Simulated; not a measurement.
# H-terminated Si(111) with 2 oxygen atoms in back bonds of a 2×2 cell: bands and core levels, part 2 of 3

What would XPS and angle-resolved spectra of H-terminated Si(111) with 2 oxygen atoms in back bonds of a 2×2 cell look like?

DFT, PBE, plane-wave PAW, scalar-relativistic; PAW set soft_1.

So far, gap on the k-mesh (eV): step 2 (relaxing the atoms) 1.10.

## Step 3: Layer-resolved bands, DOS and potential (continued)

This run's widths, added to any smearing of the DOS itself: Gaussian 0.45 eV, Lorentzian 0.1 eV plus 0.08 an eV of depth. Table of intensity by binding energy, zero at the valence-band maximum; values in % of the maximum within 13 eV:

```
binding energy (eV)  21.2 eV  100 eV  150 eV  1486.7 eV  8047.8 eV
                 -1     1.59    2.01    2.30       1.80       1.18
                  0     9.27    13.7    15.5       8.38       3.44
                  1     34.6    50.3    59.7       34.1       12.7
                  2     46.0    63.6    78.6       53.5       23.0
                  3     74.3    76.5    86.0       51.1       25.0
                  4     98.9    96.4    98.3       50.4       29.4
                  5     79.8    83.8    84.6       53.3       40.1
                  6     53.6    61.2    66.5       69.8       61.3
                  7     38.9    46.8    53.3       73.0       67.5
                  8     28.3    36.7    43.6       73.2       70.1
                  9     25.1    36.5    45.6       94.8       94.6
                 10     23.4    35.0    43.0       87.0       86.5
                 11     12.1    19.6    24.4       51.8       51.6
                 12        -    6.12    7.75       16.2       16.0
                 13        -    3.02    3.79       6.68       6.25
                 14        -    2.23    2.85       4.33       3.77
                 15        -    2.11    2.75       3.65       2.89
                 16        -    2.45    3.27       3.87       2.73
                 17        -    3.53    4.82       5.22       3.28
                 18        -    6.67    9.24       9.46       5.44
                 19        -    17.6    24.5       24.4       13.3
                 20        -    32.8    45.8       45.5       24.8
                 21        -    21.0    29.3       29.4       16.2
                 22        -    7.71    10.7       10.9       6.08
```

Maxima picked by a test of local sharpness, so broad peaks and shoulders can be missing; peaks within 0.45 eV of a curve's cut are left out. Valence peaks, by row:

```
photon energy (eV)  binding energy (eV)  height (% of the maximum within 13 eV)  main shell  its share (%)
              21.2                9.199                                   25.28        O 2p           55.7
              21.2                4.099                                     100        O 2p          66.28
               100                20.05                                   32.86        O 2s          92.09
               100                9.349                                   37.53        O 2p          40.81
               100                4.199                                     100        O 2p          74.11
               100               0.8985                                   50.77       Si 3p          50.65
               150                20.05                                   45.91        O 2s          92.93
               150                9.349                                   47.15       Si 3s          51.57
               150                4.149                                     100        O 2p          62.72
              1487                20.05                                   45.69        O 2s          91.13
              1487                9.349                                     100       Si 3s          92.16
              1487                6.499                                   76.56       Si 3s           81.7
              1487                3.549                                   54.85       Si 3p          47.21
              1487                2.449                                      56       Si 3p          65.63
              8048                 20.1                                   24.87        O 2s          86.52
              8048                9.349                                     100       Si 3s          98.07
              8048                6.549                                   70.19       Si 3s          95.67
              8048                3.599                                   31.18       Si 3s          80.29
              8048                2.549                                   25.27       Si 3s          69.28
```

From the valence-band maximum. Table of planar mean, electrostatic potential by z:

```
z (Å)  planar mean, electrostatic potential (eV)
    0                                       4.90
    1                                       4.73
    2                                       4.68
    3                                       4.68
    4                                       4.68
    5                                       4.68
    6                                       4.55
    7                                       2.33
    8                                      -3.70
    9                                      -9.45
   10                                    -0.0850
   11                                      -1.94
   12                                      -9.98
   13                                      -2.05
   14                                    0.00761
   15                                      -8.59
   16                                      -5.40
   17                                       2.04
   18                                       4.71
   19                                       5.07
   20                                       5.09
   21                                       5.09
   22                                       5.09
   23                                       5.09
   24                                       4.98
```

Shapes are the site's partial DOS without matrix elements, which overweights lines from ligand s bands. The intensity by emission energy less the core level's binding energy, zero at the valence-band maximum; read off at these points; 7 of 9 lines; values in % of the unpolarised maximum:

```
emission energy less the core level's binding energy (eV)  Si K-beta  Si K-beta, E along x  Si K-beta, E along y  Si K-beta, E along z  Si L2,3    O K  O K, E along x
                                                    -22.0      0.598                 0.617                 0.611                 0.565     1.06  0.387           0.298
                                                    -21.0       1.11                  1.15                  1.15                  1.03     2.38  0.729           0.496
                                                    -20.0       1.52                  1.44                  1.76                  1.35     2.90  0.929           0.563
                                                    -19.0       1.12                  1.01                  1.34                 0.992     1.71  0.659           0.443
                                                    -18.0      0.725                 0.685                 0.815                 0.675     1.17  0.502           0.426
                                                    -17.0      0.636                 0.622                 0.673                 0.613     1.18  0.517           0.487
                                                    -16.0      0.679                 0.676                 0.698                 0.664     1.43  0.613           0.603
                                                    -15.0      0.810                 0.815                 0.822                 0.794     1.95  0.789           0.793
                                                    -14.0       1.06                  1.07                  1.07                  1.03     2.98   1.11            1.13
                                                    -13.0       1.55                  1.59                  1.57                  1.49     5.57   1.77            1.83
                                                    -12.0       2.85                  2.95                  2.91                  2.69     16.3   3.85            4.02
                                                    -11.0       6.44                  6.79                  6.68                  5.84     52.1   12.3            13.0
                                                    -10.0       11.8                  12.5                  12.4                  10.4     88.2   21.8            22.9
                                                     -9.0       15.3                  16.6                  16.5                  13.0     95.7   21.9            23.0
                                                     -8.0       16.9                  18.0                  17.8                  14.9     70.5   26.1            28.9
                                                     -7.0       24.4                  22.6                  22.3                  28.2     67.3   36.7            35.7
                                                     -6.0       31.1                  28.4                  26.8                  38.2     59.9   55.0            46.3
                                                     -5.0       35.4                  32.2                  30.9                  43.2     36.1   86.3            89.9
                                                     -4.0       60.8                  55.9                  55.7                  70.7     24.5   94.1            87.0
                                                     -3.0       86.8                  83.1                  83.0                  94.3     19.5   56.6            58.0
                                                     -2.5       98.0                  97.2                  96.2                   100     17.4   39.9            41.0
                                                     -2.3       99.8                   101                  99.4                  99.4     16.8   36.1            37.2
                                                     -2.2       99.9                   101                   100                  98.3     16.4   34.7            35.8
                                                     -2.0       98.5                   101                  99.3                  95.5     15.5   32.3            34.0
                                                     -1.0       68.0                  74.7                  72.8                  56.4     7.27   28.9            35.0
                                                      0.0       23.2                  27.8                  28.2                  13.5     2.11   12.4            13.6
                                                      1.0       5.52                  6.06                  6.07                  4.43    0.838   1.84            1.93
```

Sums over each group's atoms; left-over states aren't shared out by site. Site centres, by row:

```
       group  element  shell  occupied states  centre of occupied part (eV)  centre up to the window's top (eV)
   adsorbate        H     1s            4.131                        -4.559                              -2.462
   adsorbate        O     2s             3.28                        -18.47                              -16.93
   adsorbate        O     2p            10.17                         -5.15                              -4.758
     layer 1       Si     3s            4.511                        -8.499                              -5.906
     layer 1       Si     3p            10.03                        -4.304                              -1.713
     layer 2       Si     3s            4.677                        -8.183                              -5.321
     layer 2       Si     3p            10.39                        -4.199                              -1.569
     layer 3       Si     3s            4.872                        -7.796                               -4.98
     layer 3       Si     3p            11.07                        -3.609                              -1.137
      middle       Si     3s            4.838                        -7.862                              -4.934
      middle       Si     3p               11                        -3.638                              -1.068
other layers       Si     3s            9.527                        -7.995                              -5.057
other layers       Si     3p            21.87                        -3.595                               -1.04
other layers        H     1s            4.111                        -5.038                              -2.617
```

Window up to 4.9 eV. Shell moments, by row:

```
element  shell  occupied states an atom  centre of occupied part (eV)  rms width of occupied part (eV)  centre up to the window's top (eV)  rms width up to the window's top (eV)
      H     1s                     1.03                        -4.798                            2.327                              -2.541                                  4.261
      O     2s                     1.64                        -18.47                            4.658                              -16.93                                  7.173
      O     2p                    5.084                         -5.15                            2.693                              -4.758                                  3.169
     Si     3s                    1.184                        -8.049                            2.794                              -5.194                                  5.467
     Si     3p                    2.682                        -3.813                            2.934                              -1.248                                  4.226
```

Recipe: projected DOS times atomic cross section and asymmetry factor (unpolarised light, 90° from the beam), occupied states only, Fermi edge at 20 K, a Lorentzian width of 0.1 eV growing by 0.08 eV per eV of binding energy, and a resolution of 0.45 eV. Each atom is damped by exp[−depth/(λ cos θ)], θ = 45° from the normal, λ from the universal curve. Curves are cut 10 eV under the photon energy, above any shell that the free atom's threshold puts out of reach, or at the lower edge of the window: 11.2 eV at 21.2 eV, 22.4 eV at 100 eV, 22.4 eV at 150 eV, 22.4 eV at 1486.7 eV and 22.4 eV at 8047.8 eV. Matrix elements of the solid and inelastic losses aren't modelled, nor non-dipole terms, which matter above 3 keV.

How the area divides among the shells (%):

```
shell  21.2 eV  100 eV  150 eV  1486.7 eV  8047.8 eV
 H 1s     26.6     1.5     1.0        0.1        0.0
 O 2s      0.0    14.6    17.6       16.8       11.3
 O 2p     58.1    46.3    33.9        2.7        0.3
Si 3s      4.9    12.8    17.2       61.3       83.6
Si 3p     10.4    24.8    30.4       19.1        4.7
```

Regions along c: top from 15.5 to 21.6 Å, middle from 10.2 to 14.5 Å, bottom from 3.0 to 9.1 Å. The top region's edge passes close to a layer, so the weights are only a guide.

The largest force component on a free atom is 0.020 eV/Å, so the atoms are at rest for these settings too.

## Step 4: Z+1 stand-in on atom 5

System of this step: Si23PH8O2. The cell holds 34 atoms: 8 H, 1 P, 23 Si and 2 O. Its edges and angles: a = 7.679 Å, b = 7.679 Å, c = 24.484 Å, α = 90.0°, β = 90.0°, γ = 60.0°. It derives from Si. Regions: ad, 6 atoms (4 H and 2 O); L1, 4 atoms (1 P and 3 Si); L2, 4 atoms (4 Si); L3, 4 atoms (4 Si); mid, 4 atoms (4 Si); rest, 12 atoms (8 Si and 4 H). Vacuum lies along c.

An atom with a screened core hole acts much like the next element, so total energies with that element on different sites give core-level shifts.

input.yaml

```yaml
crystal:
  lattice:
    - [7.6791796437, 0.0, 0.0]
    - [3.8395898218, 6.6503646517, 0.0]
    - [0.0, 0.0, 24.4837769138]
  atoms:
    - { symbol: H, position: [0.1756984466, -0.0878492233, 0.7206610724] }
    - { symbol: H, position: [0.4789146164, 0.0064209958, 0.6943592672] }
    - { symbol: H, position: [0.0022786516, 0.4988606742, 0.6912152865] }
    - { symbol: H, position: [0.4789146164, 0.5146643879, 0.6943592672] }
    - { symbol: P, position: [0.0796196049, -0.0398098024, 0.6657403399] }
    - { symbol: Si, position: [0.4869137987, 0.004404908, 0.6330353837] }
    - { symbol: Si, position: [0.0006670968, 0.4996664516, 0.6299806186] }
    - { symbol: Si, position: [0.4869137987, 0.5086812933, 0.6330353837] }
[... 22 atom lines left out ...]
    - { symbol: H, position: [0.0, 0.0, 0.285903602] }
    - { symbol: H, position: [0.5, 0.0, 0.285903602] }
    - { symbol: H, position: [0.0, 0.5, 0.285903602] }
    - { symbol: H, position: [0.5, 0.5, 0.285903602] }
kpoints:
  mp_grid: { grid: [3, 3, 1] }
scf:
  occupations: { method: fermi_dirac, width: 0.02 }
  n_extra_bands: 26
hamiltonian:
  xc: pbe
  pseudopotentials: { kind: paw, paw: { folder: soft_1 } }
output:
  forces: true
  write_potential: true
  volumetric_format: []
efield:
  axis: 3
  dipole_correction: true
```

Launch:

```console
$ dft run input.yaml --threads 4 --pin off --max-ram 11264MiB --backend cpu --events-out ev --progress --plain --runs-dir out
```

Wall time 31 s (4 threads of Arm Neoverse V1, shared host); peak memory 2.2 GiB; 1.8 min of CPU time.

This run has no spin polarisation although its electron count is odd.

This step gave:

| Item | Value |
| --- | --- |
| free energy | -16638.4052 eV |
| energy at zero smearing | -16638.3979 eV |
| smearing term TS | 0.01458 eV |
| Fermi energy | 0.9855 eV |

(Continued in part 3 of 3.)

[Logs are printed without paths, hosts, clocks, repeated set-up lines and the standing remarks that a program may print on its own settings, such as how far it seeks lower states.]

[Hosts, paths, dates, database ids (printed as entryN), source tags and the programs' standing remarks are cut or masked in the printed files.]

[Maps of the electrostatic potential energy from the program leave out the sawtooth potential of an applied field or a dipole correction, so their vacuum need not be flat; work functions include it.]
